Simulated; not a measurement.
# Cs on Ti(0001): change of the work function, part 3 of 5

Wanted: Δφ(θ) for Cs/Ti(0001), starting from the hcp site.

Plane-wave DFT, LDA, built-in PAW (the session's first sound run).

So far, work function, upper face (eV): step 2 (the clean slab) 4.52; step 3 (37 atoms, coverage 0.111 ML, cell 3x3) 2.32.

## 4. Adsorbate added, k-mesh 6×6×1, coverage 0.25 ML

System of this step: Cs/Ti(0001). The cell holds 17 atoms: 16 Ti and 1 Cs. Cell: a = 5.900 Å, b = 5.900 Å, c = 28.575 Å, α = 90.0°, β = 90.0°, γ = 60.0°. Vacuum lies along c.

Another coverage, to see how the dipoles act on each other as their distance changes.

Contents of input.yaml:

```yaml
crystal:
  lattice:
    - [5.9, 0.0, 0.0]
    - [2.95, 5.1095498824, 0.0]
    - [0.0, 0.0, 28.5747473178]
  atoms:
    - { symbol: Ti, position: [0.3333333333, 0.3333333333, 0.3149634151] }
    - { symbol: Ti, position: [0.0, 0.0, 0.3969343936] }
    - { symbol: Ti, position: [0.3333333333, 0.3333333333, 0.4765285056] }
    - { symbol: Ti, position: [0.0, 0.0, 0.5490750999] }
    - { symbol: Ti, position: [0.3333333333, 0.8333333333, 0.3149634151] }
    - { symbol: Ti, position: [0.0, 0.5, 0.3969343936] }
    - { symbol: Ti, position: [0.3333333333, 0.8333333333, 0.4765285056] }
    - { symbol: Ti, position: [0.0, 0.5, 0.5490750999] }
    - { symbol: Ti, position: [0.8333333333, 0.3333333333, 0.3149634151] }
    - { symbol: Ti, position: [0.5, 0.0, 0.3969343936] }
    - { symbol: Ti, position: [0.8333333333, 0.3333333333, 0.4765285056] }
    - { symbol: Ti, position: [0.5, 0.0, 0.5490750999] }
    - { symbol: Ti, position: [0.8333333333, 0.8333333333, 0.3149634151] }
    - { symbol: Ti, position: [0.5, 0.5, 0.3969343936] }
    - { symbol: Ti, position: [0.8333333333, 0.8333333333, 0.4765285056] }
    - { symbol: Ti, position: [0.5, 0.5, 0.5490750999] }
    - { symbol: Cs, position: [0.3333333333, 0.3333333333, 0.6850365849] }
kpoints:
  mp_grid: { grid: [6, 6, 1] }
hamiltonian:
  xc: lda
scf:
  occupations: { method: fermi_dirac, width: 0.1 }
  convergence: { dr2_threshold: 1.0e-08 }
efield:
  axis: 3
  dipole_correction: true
  ramp_position: 0.97
  ramp_width: 0.06
relax:
  f_tol: 0.02
  max_steps: 60
  constraints: [{ sites: [0, 1, 4, 5, 8, 9, 12, 13] }]
output:
  bader: true
  dos: { projected: true, e_range: [-8, 4] }
  write_potential: true
  write_density: true
  volumetric_format: npy
  elf: true
```

The run is started by

```
> dft run input.yaml --threads 4 --pin off --max-ram 12288MiB --backend cpu --events-out ev --progress --plain --runs-dir out
```

Numbers of over 12 decimals in the logs are rounded to 6 here.

What it wrote:

```text
[...]
Crystal: 17 atoms, lattice volume = 861.424 Å³
Basis set: ecut = 420 eV, 16739 PW (Γ)
Bands: 121, of which v1, the nominal top of the filled ones, is band 101 counted from 1 (100 counted from 0)
Symmetry: 6 space group operations
[...]
k-points: 7 of 36 (time reversal used)
[...]
SCF iter   1: F=—  HF=-44702.103784 eV  |F-HF|=—  |Δ(HF+E_count)|=         —  Δρ=8.55e-3  dr2=8.74e0  ethr=1.77e-3  p=0.369 e·Å  D=7.75e-2 V/Å  ΔV_dip=-2.22 eV  dr2_dipole=1.61e0  V_vac-E_F(+/−)=2.22/4.44 eV  ⟨swp⟩=10.6  Hψ=4052  notcnv=0
[...]
SCF iter  11: F=-44701.994312 eV  HF=-44701.994312 eV  |F-HF|=1.58e-9  |Δ(HF+E_count)|=   1.24e-9  Δρ=3.14e-7  dr2=2.38e-9  ethr=4.98e-12  p=0.445 e·Å  D=9.34e-2 V/Å  ΔV_dip=-2.67 eV  dr2_dipole=1.21e-9  V_vac-E_F(+/−)=1.94/4.61 eV  ⟨swp⟩=11.6  Hψ=6354  notcnv=0
SCF 1 converged in 11 iterations: F = -44701.994312 eV  dr2 = 2.38e-9
[...]
relax step   1: F+E_penalty+E_count = -44701.99431200 eV  Δ(F+E_penalty+E_count) = +0.000e0 eV  max|allowed force component| = 5.304e-1 eV/Å  Δτ_max = 0.0000 Å  (11 SCF iters, accepted)
[...]
SCF iter   9: F=-44702.053489 eV  HF=-44702.053489 eV  |F-HF|=2.62e-10  |Δ(HF+E_count)|=   9.01e-9  Δρ=3.57e-7  dr2=2.22e-9  ethr=4.98e-12  p=0.454 e·Å  D=9.54e-2 V/Å  ΔV_dip=-2.73 eV  dr2_dipole=1.01e-9  V_vac-E_F(+/−)=1.88/4.60 eV  ⟨swp⟩=14.7  Hψ=8130  notcnv=0
SCF 2 converged in 9 iterations: F = -44702.053489 eV  dr2 = 2.22e-9
relax step   2: F+E_penalty+E_count = -44702.05348921 eV  Δ(F+E_penalty+E_count) = -5.918e-2 eV  max|allowed force component| = 5.058e-1 eV/Å  Δτ_max = 0.0639 Å  (9 SCF iters, accepted)
[...]
SCF iter   9: F=-44702.145520 eV  HF=-44702.145520 eV  |F-HF|=1.84e-9  |Δ(HF+E_count)|=   4.98e-9  Δρ=2.75e-7  dr2=2.42e-9  ethr=1.57e-12  p=0.467 e·Å  D=9.81e-2 V/Å  ΔV_dip=-2.80 eV  dr2_dipole=1.87e-9  V_vac-E_F(+/−)=1.80/4.60 eV  ⟨swp⟩=12.4  Hψ=5428  notcnv=0
SCF 3 converged in 9 iterations: F = -44702.145520 eV  dr2 = 2.42e-9
relax step   3: F+E_penalty+E_count = -44702.14552000 eV  Δ(F+E_penalty+E_count) = -9.203e-2 eV  max|allowed force component| = 3.509e-1 eV/Å  Δτ_max = 0.1925 Å  (9 SCF iters, accepted)
[...]
relax step   4: F+E_penalty+E_count = -44702.19437151 eV  Δ(F+E_penalty+E_count) = -4.885e-2 eV  max|allowed force component| = 1.179e-1 eV/Å  Δτ_max = 0.1955 Å  (9 SCF iters, accepted)
[...]
relax step   5: F+E_penalty+E_count = -44702.20094120 eV  Δ(F+E_penalty+E_count) = -6.570e-3 eV  max|allowed force component| = 4.051e-2 eV/Å  Δτ_max = 0.1230 Å  (8 SCF iters, accepted)
SCF iter   1: F=—  HF=-44702.201269 eV  |F-HF|=—  |Δ(HF+E_count)|=         —  Δρ=2.74e-4  dr2=5.15e-3  ethr=6.20e-5  p=0.463 e·Å  D=9.72e-2 V/Å  ΔV_dip=-2.78 eV  dr2_dipole=1.98e-3  V_vac-E_F(+/−)=1.83/4.60 eV  ⟨swp⟩=2.0  Hψ=1249  notcnv=0
[...]
SCF iter   8: F=-44702.201540 eV  HF=-44702.201540 eV  |F-HF|=9.17e-10  |Δ(HF+E_count)|=   2.38e-9  Δρ=2.77e-7  dr2=1.23e-9  ethr=4.98e-12  p=0.464 e·Å  D=9.75e-2 V/Å  ΔV_dip=-2.79 eV  dr2_dipole=4.95e-11  V_vac-E_F(+/−)=1.82/4.61 eV  ⟨swp⟩=12.1  Hψ=5377  notcnv=0
SCF 6 converged in 8 iterations: F = -44702.201540 eV  dr2 = 1.23e-9
relax step   6: F+E_penalty+E_count = -44702.20153956 eV  Δ(F+E_penalty+E_count) = -5.984e-4 eV  max|allowed force component| = 4.675e-3 eV/Å  Δτ_max = 0.0250 Å  (8 SCF iters, accepted)
[...]
SCF converged after 8 iterations
Free energy (F): -44702.201540 eV
[...]
Internal energy: -44701.202074 eV  (E = F + TS)
E sigma→0 (E₀):  -44701.701807 eV
Entropy (-TS):   -0.999466 eV (-58.792 meV/atom)
Fermi energy:    2.726683 eV
Dipole field:    D = 0.097532 V/Å  (p = 0.464306 e·Å, saw-weighted, corrected)
Work function:   Φ+ = 1.8196 eV   Φ− = 4.6066 eV
[...]
--- Forces (eV/Å), atoms counted from 1 ---
  atom   1  Ti     0.00000000     0.00000000     0.91187490
  atom   2  Ti    -0.00000000    -0.00000000    -0.87651426
  atom   3  Ti     0.00000000     0.00000000    -0.00011440
  atom   4  Ti     0.00000000     0.00000000    -0.00467503
  atom   5  Ti     0.00815246    -0.00470682     0.92894563
  atom   6  Ti    -0.04217830     0.02435165    -0.94175328
  atom   7  Ti    -0.00161922     0.00093486     0.00310132
  atom   8  Ti    -0.00020557     0.00011869     0.00025670
  atom   9  Ti     0.00000000     0.00941365     0.92894563
  atom  10  Ti    -0.00000000    -0.04870331    -0.94175328
  atom  11  Ti     0.00000000    -0.00186972     0.00310132
  atom  12  Ti    -0.00000000    -0.00023737     0.00025670
  atom  13  Ti    -0.00815246    -0.00470682     0.92894563
  atom  14  Ti     0.04217830     0.02435165    -0.94175328
  atom  15  Ti     0.00161922     0.00093486     0.00310132
  atom  16  Ti     0.00020557     0.00011869     0.00025670
  atom  17  Cs     0.00000000    -0.00000000    -0.00207337
  max |Σ_I F_I| component: 1.49e-4 eV/Å
--- Band table (eV; the first three rows and the last of 7) ---
  k-point 0: bands = [... 97 lower, 2.8410, 3.1760, 3.1857, 3.1857, 3.1962, 3.2195, 3.2533, 3.2545, ... 16 higher]
  k-point 1: bands = [... 97 lower, 2.8002, 2.9550, 2.9985, 3.0081, 3.0339, 3.0616, 3.1847, 3.2080, ... 16 higher]
  k-point 2: bands = [... 97 lower, 2.5793, 2.6213, 2.7260, 2.7345, 2.7687, 2.8060, 2.9500, 2.9831, ... 16 higher]
  k-point 6: bands = [... 97 lower, 2.3228, 2.3256, 2.4106, 2.4151, 2.4447, 2.6949, 2.7300, 2.7984, ... 16 higher]
--- Relaxed structure (6 steps of the walk, 6 accepted, 0 SCFs on fresh bases) ---
  F+E_penalty+E_count = -44702.20153956 eV   max|allowed force component| = 4.675e-3 eV/Å
  atoms:
    - { symbol: Ti, position: [0.333333, 0.333333, 0.3149634151] }
[...]
- { symbol: Ti, position: [0.333333, 0.333333, 0.475112] }
    - { symbol: Ti, position: [1.6005907557408333e-17, 1.6968612440464916e-17, 0.552176] }
    - { symbol: Ti, position: [0.333333, 0.833333, 0.3149634151] }
    - { symbol: Ti, position: [2.7755575615628914e-17, 0.500000, 0.3969343936] }
    - { symbol: Ti, position: [0.330708, 0.834646, 0.476733] }
    - { symbol: Ti, position: [0.00440776, 0.497796, 0.549238] }
    - { symbol: Ti, position: [0.833333, 0.333333, 0.3149634151] }
    - { symbol: Ti, position: [0.5, 1.632680918509386e-17, 0.3969343936] }
    - { symbol: Ti, position: [0.834646, 0.330708, 0.476733] }
    - { symbol: Ti, position: [0.497796, 0.00440776, 0.549238] }
    - { symbol: Ti, position: [0.833333, 0.833333, 0.3149634151] }
    - { symbol: Ti, position: [0.500000, 0.500000, 0.3969343936] }
    - { symbol: Ti, position: [0.834646, 0.834646, 0.476733] }
    - { symbol: Ti, position: [0.497796, 0.497796, 0.549238] }
    - { symbol: Cs, position: [0.333333, 0.333333, 0.665791] }
--- Bader charges: 17 sites ---
  site symbol  charge [e]  shift [e]
     0     Ti     -0.0551     0.0000
     1     Ti      0.0435     0.0000
     2     Ti      0.0460     0.0000
     3     Ti     -0.1734     0.0000
     4     Ti     -0.0547     0.0000
     5     Ti      0.0534     0.0000
     6     Ti      0.0934     0.0000
     7     Ti     -0.2002     0.0000
     8     Ti     -0.0547     0.0000
     9     Ti      0.0534     0.0000
    10     Ti      0.0934     0.0000
    11     Ti     -0.2002     0.0000
    12     Ti     -0.0547     0.0000
    13     Ti      0.0534     0.0000
    14     Ti      0.0934     0.0000
    15     Ti     -0.2002     0.0000
    16     Cs      0.4632     0.0000
  estimated error of the sums over rays = 6.4e-4 e
```

Run time: 3.1 min. Hardware: 4 threads of Arm Neoverse V1, shared host; peak memory 2.5 GiB; 12 min of CPU time.

Step by step:

| step | energy less that of the first step (eV) | largest force component (eV/Å) |
| --- | --- | --- |
| 1 | 0.0000 | 0.5304 |
| 2 | -0.0592 | 0.5058 |
| 3 | -0.1512 | 0.3509 |
| 4 | -0.2001 | 0.1179 |
| 5 | -0.2066 | 0.0405 |
| 6 | -0.2072 | 0.0047 |

The run keeps the 6 symmetry operations that it works with, so distortions that break them were not tested.

The atoms that moved most (Å):

| atom | dx | dy | dz | length |
| --- | --- | --- | --- | --- |
| Cs17 | 0.000 | 0.000 | -0.550 | 0.550 |
| Ti4 | 0.000 | 0.000 | 0.089 | 0.089 |
| Ti3 | 0.000 | 0.000 | -0.040 | 0.040 |
| Ti8 | 0.020 | -0.011 | 0.005 | 0.023 |
| Ti12 | 0.000 | 0.023 | 0.005 | 0.023 |
| Ti16 | -0.020 | -0.011 | 0.005 | 0.023 |
| Ti7 | -0.012 | 0.007 | 0.006 | 0.015 |
| Ti11 | 0.000 | -0.013 | 0.006 | 0.015 |

Final coordinates:

```cif
data_structure
_symmetry_space_group_name_H-M 'P 1'
_symmetry_Int_Tables_number 1
_cell_length_a 5.9000
_cell_length_b 5.9000
_cell_length_c 28.5747
_cell_angle_alpha 90.000
_cell_angle_beta 90.000
_cell_angle_gamma 60.000
_cell_volume 861.42
loop_
_atom_site_label
_atom_site_type_symbol
_atom_site_fract_x
_atom_site_fract_y
_atom_site_fract_z
_atom_site_occupancy
Ti1 Ti 0.33333 0.33333 0.31496 1
Ti2 Ti 0.00000 0.00000 0.39693 1
Ti3 Ti 0.33333 0.33333 0.47511 1
Ti4 Ti 0.00000 0.00000 0.55218 1
Ti5 Ti 0.33333 0.83333 0.31496 1
Ti6 Ti 0.00000 0.50000 0.39693 1
Ti7 Ti 0.33071 0.83465 0.47673 1
Ti8 Ti 0.00441 0.49780 0.54924 1
Ti9 Ti 0.83333 0.33333 0.31496 1
Ti10 Ti 0.50000 0.00000 0.39693 1
Ti11 Ti 0.83465 0.33071 0.47673 1
Ti12 Ti 0.49780 0.00441 0.54924 1
Ti13 Ti 0.83333 0.83333 0.31496 1
Ti14 Ti 0.50000 0.50000 0.39693 1
Ti15 Ti 0.83465 0.83465 0.47673 1
Ti16 Ti 0.49780 0.49780 0.54924 1
Cs17 Cs 0.33333 0.33333 0.66579 1
```

Numbers from this step:

```yaml
energy_at_zero_smearing: -44701.7018 eV
work_function_upper_face: 1.820 eV
work_function_lower_face: 4.607 eV
dipole_along_the_normal: 0.4643 e·Å
step_between_the_vacuum_levels: -2.787 eV
```

Running mean over 2.342 Å of the planar mean; the ramp of the sawtooth is left out. Electron's electrostatic potential energy less the Fermi level against z:

z (Å), electron's electrostatic potential energy less the Fermi level (eV) and a bar from the least value:
```
      3.5       4.61 ##############################
      4.0       4.60 ##############################
      4.5       4.60 ##############################
      5.0       4.59 ##############################
      5.5       4.55 ##############################
      6.0       4.43 ##############################
      6.5       4.08 #############################
      7.0       3.11 ##########################
      7.5       0.59 ####################
      8.0      -2.94 ############
      8.5      -5.69 #####
      9.0      -6.54 ###
      9.5      -6.51 ###
     10.0      -6.38 ###
     10.5      -6.34 ####
     11.0      -6.37 ####
     11.5      -6.50 ###
     12.0      -6.79 ##
     12.5      -6.91 ##
     13.0      -6.75 ###
     13.5      -6.61 ###
     14.0      -7.16 ##
     14.5      -7.82 
     15.0      -7.73 
     15.5      -6.99 ##
     16.0      -6.22 ####
     16.5      -4.36 ########
     17.0      -1.47 ###############
     17.5       0.52 ####################
     18.0       0.60 ####################
     18.5      -0.28 ##################
     19.0      -0.96 #################
     19.5      -0.98 #################
     20.0      -0.38 ##################
     20.5       0.46 ####################
     21.0       1.21 ######################
     21.5       1.57 #######################
     22.0       1.70 #######################
     22.5       1.76 #######################
     23.0       1.79 #######################
     23.5       1.81 #######################
     24.0       1.81 #######################
     24.5       1.82 #######################
     25.0       1.82 #######################
```

The density of states has structure finer than the step of the table below, so its rows give means over 0.25 eV, whole bins alone (the curve runs from -8 to 0.69 eV). Peaks (eV: height): -1.740: 34.6, -1.290: 37.4, -0.750: 63.7, 0.000: 71.6, 0.240: 43.2, 0.300: 40.2, 0.420: 43.7.

Density of states against energy, zero at the Fermi level; means over each step:

| energy (eV) | density of states (states/eV a cell) |
| --- | --- |
| -6.00 | 0 |
| -5.75 | 0.122 |
| -5.50 | 1.09 |
| -5.25 | 1.14 |
| -5.00 | 1.15 |
| -4.75 | 1.33 |
| -4.50 | 2.83 |
| -4.25 | 2.43 |
| -4.00 | 2.69 |
| -3.75 | 3.23 |
| -3.50 | 3.62 |
| -3.25 | 3.99 |
| -3.00 | 5.08 |
| -2.75 | 10.2 |
| -2.50 | 10.5 |
| -2.25 | 15.4 |
| -2.00 | 19.8 |
| -1.75 | 23.4 |
| -1.50 | 13.9 |
| -1.25 | 20.0 |
| -1.00 | 20.8 |
| -0.75 | 37.8 |
| -0.50 | 13.0 |
| -0.25 | 25.5 |
| 0.00 | 34.3 |
| 0.25 | 31.6 |
| 0.50 | 35.2 |

Projected DOS per atom over height of the atomic layer and energy from the Fermi level. Layers: Ti4 Ti4 Ti4 Ti4 Cs from below.

Values in states/eV, 22 rows by 5 columns, each cell a mean:
```
2.50 1.59 1.57 2.24 0.46
2.81 1.49 1.15 1.84 0.37
1.83 0.92 0.80 1.51 0.30
1.91 2.00 1.51 1.95 1.01
1.26 0.91 1.20 1.57 0.08
0.86 1.12 1.13 0.80 0.00
1.11 1.43 1.61 1.26 0.03
0.66 1.13 1.31 0.90 0.05
0.42 0.61 0.70 0.48 0.04
0.27 0.26 0.27 0.28 0.03
0.27 0.26 0.26 0.27 0.03
0.15 0.20 0.21 0.15 0.01
0.15 0.17 0.17 0.15 0.01
0.10 0.15 0.15 0.10 0.01
0.03 0.11 0.11 0.04 0.00
0.03 0.10 0.10 0.04 0.00
0.00 0.01 0.01 0.00 0.00
0.00 0.00 0.00 0.00 0.00
0.00 0.00 0.00 0.00 0.00
0.00 0.00 0.00 0.00 0.00
0.00 0.00 0.00 0.00 0.00
0.00 0.00 0.00 0.00 0.00
```
Columns: height of the atomic layer (Å) from 9 to 19.0 (not evenly spaced); rows upwards: energy from the Fermi level (eV) from -7.96 to 0.645.

ELF in the ca plane at fractional y = 0.331, with atoms of Ti and Cs within 0.2 Å of it. It is the smooth field of the valence electrons, not physical close to the nuclei.

Values, 9 rows by 16 columns, each cell a mean:
```
0.30 0.41 0.37 0.29 0.47 0.30 0.32 0.38 0.32 0.06 0.02 0.03 0.03 0.02 0.00 0.00
0.38 0.63 0.59 0.38 0.37 0.40 0.59 0.49 0.40 0.12 0.04 0.03 0.03 0.01 0.00 0.00
0.25 0.28 0.25 0.24 0.36 0.25 0.21 0.31 0.27 0.05 0.03 0.03 0.03 0.02 0.01 0.00
0.36 0.18 0.19 0.35 0.27 0.25 0.24 0.22 0.14 0.40 0.36 0.07 0.05 0.04 0.01 0.00
0.25 0.23 0.21 0.24 0.29 0.24 0.19 0.25 0.34 0.84 0.80 0.26 0.06 0.07 0.02 0.00
0.37 0.59 0.56 0.38 0.41 0.40 0.53 0.39 0.54 0.37 0.73 0.41 0.08 0.10 0.03 0.00
0.33 0.48 0.44 0.34 0.47 0.34 0.40 0.35 0.50 0.56 0.78 0.38 0.07 0.09 0.03 0.00
0.28 0.18 0.18 0.26 0.23 0.24 0.20 0.22 0.25 0.79 0.71 0.19 0.06 0.06 0.02 0.00
0.31 0.17 0.18 0.30 0.23 0.24 0.21 0.23 0.16 0.20 0.19 0.05 0.04 0.03 0.01 0.00
```
Columns run along c (16.0 Å, from fractional 0.33 to 0.89 of the cell), rows up along a (5.9 Å). Atoms in or near the plane, at fractional coordinates: Ti at (0.48, 0.33), Ti at (0.48, 0.83), Cs at (0.67, 0.33).

Valence density in the ca plane at fractional y = 0.331, with atoms of Ti and Cs within 0.2 Å of it. It is the smooth field of the valence electrons, not physical close to the nuclei.

Ten steps, logarithmic in the rise over the least value, from '0' (0.00 × 1e0 e/Å³) to '9' (9.65 × 1e0 e/Å³), each cell a mean:
```
53222222224664222221110000000000000000000000
84222222247997422221110000000000000000000000
85222222248998422221110000000000000000000000
74222222247986322221110000000000000000000000
42222222224554222222110000000000000000000000
22223332222222223332110000000000000000000000
22223432222222223442110011221000000000000000
22223332222332223332111123443210000000000000
53222222235664222222111245554310000000000000
84222222248996322221111345445421000000000000
85222222258997422221111354235421000000000000
74222222247986322221111345445420000000000000
42222222224653222322111234554310000000000000
22223332222222223432111123332100000000000000
22223432222222223442110011111000000000000000
22223332222332223332110000000000000000000000
```
Columns run along c (16.0 Å, from fractional 0.33 to 0.89 of the cell), rows up along a (5.9 Å). Atoms in or near the plane, at fractional coordinates: Ti at (0.48, 0.33), Ti at (0.48, 0.83), Cs at (0.67, 0.33).

Electrostatic potential energy in the ca plane at fractional y = 0.331, with atoms of Ti and Cs within 0.2 Å of it. With pseudopotentials it is smooth inside the atoms' cores, unlike the true potential.

Values in eV, 9 rows by 16 columns, each cell a mean:
```
-11   2   2 -10 -25  -2   2   5   6   6   5   5   5   5   5   6
-17   4   4 -15 -30  -4   4   6   6   6   5   5   5   5   5   6
 -6   1   0  -5 -18   0  -1   4   6   5   5   5   5   5   5   6
  3  -6  -7   3   2   0 -12   2   5   1   2   4   5   5   5   6
 -3  -1  -2  -3 -12   0  -4   3   0 -17  -9   3   5   5   5   6
-16   4   3 -16 -30  -2   4   5  -6 -22 -19   2   5   5   5   6
-13   3   3 -13 -27  -1   2   5  -5 -23 -17   3   5   5   5   6
  1  -3  -5   0  -4   0  -8   3   2 -10  -4   4   5   5   5   6
  2  -4  -6   2  -1   0 -10   3   5   3   3   5   5   5   5   6
```
Columns run along c (16.0 Å, from fractional 0.33 to 0.89 of the cell; values clipped at the 3rd and 97th percentile), rows up along a (5.9 Å). Atoms in or near the plane, at fractional coordinates: Ti at (0.48, 0.33), Ti at (0.48, 0.83), Cs at (0.67, 0.33).

The relaxation took 6 steps and lowered the energy by 0.21 eV; the largest force on the free atoms ends at 0.0047 eV/Å.

By hand: a sheet of dipoles makes a step −p/(ε₀A) in the electron's potential. With e/ε₀ = 180.95 V·Å, p = 0.4643 e·Å and A = 30.15 Å², that is −180.95 × (0.4643) / 30.15 = -2.787 eV, and the two vacuum levels of the run differ by -2.787 eV.

The covered face has 1.82 eV, -2.70 eV against the clean one; the bare back face has moved by -0.01 eV, a measure of how thin the slab is.

## 5. Work function against coverage

This step: plane-wave DFT, LDA, built-in PAW; work function against coverage.

The runs are now put side by side.

Numbers from this step:

- work function of the clean face: 4.518 eV
- largest change of the work function: -2.698 eV

Work function of the covered face against coverage:

| coverage (adsorbates/nm²) | work function of the covered face (eV) |
| --- | --- |
| 0.00 | 4.52 |
| 1.47 | 2.32 |
| 3.32 | 1.82 |

The dipole per adsorbate comes from the change of the cell's dipole. Coverage, by row:

| coverage (1/nm²) | coverage (ML) | work function (eV) | change (eV) | dipole per adsorbate, positive end outwards (debye) | mean height of the added atoms over the highest substrate atom (Å) |
| --- | --- | --- | --- | --- | --- |
| 1.474 | 0.1111 | 2.318 | -2.2 | 3.964 | 3.289 |
| 3.317 | 0.25 | 1.82 | -2.698 | 2.155 | 3.247 |

(Part 3 of 5 ends here.)

[Logs are printed without paths, hosts, clocks, repeated set-up lines and the standing remarks that a program may print on its own settings, such as how far it seeks lower states.]

[Hosts, paths, dates, database ids (printed as entryN), source tags and the programs' standing remarks are cut or masked in the printed files.]

[Maps of the electrostatic potential energy from the program leave out the sawtooth potential of an applied field or a dipole correction, so their vacuum need not be flat; planar profiles and work functions include it.]
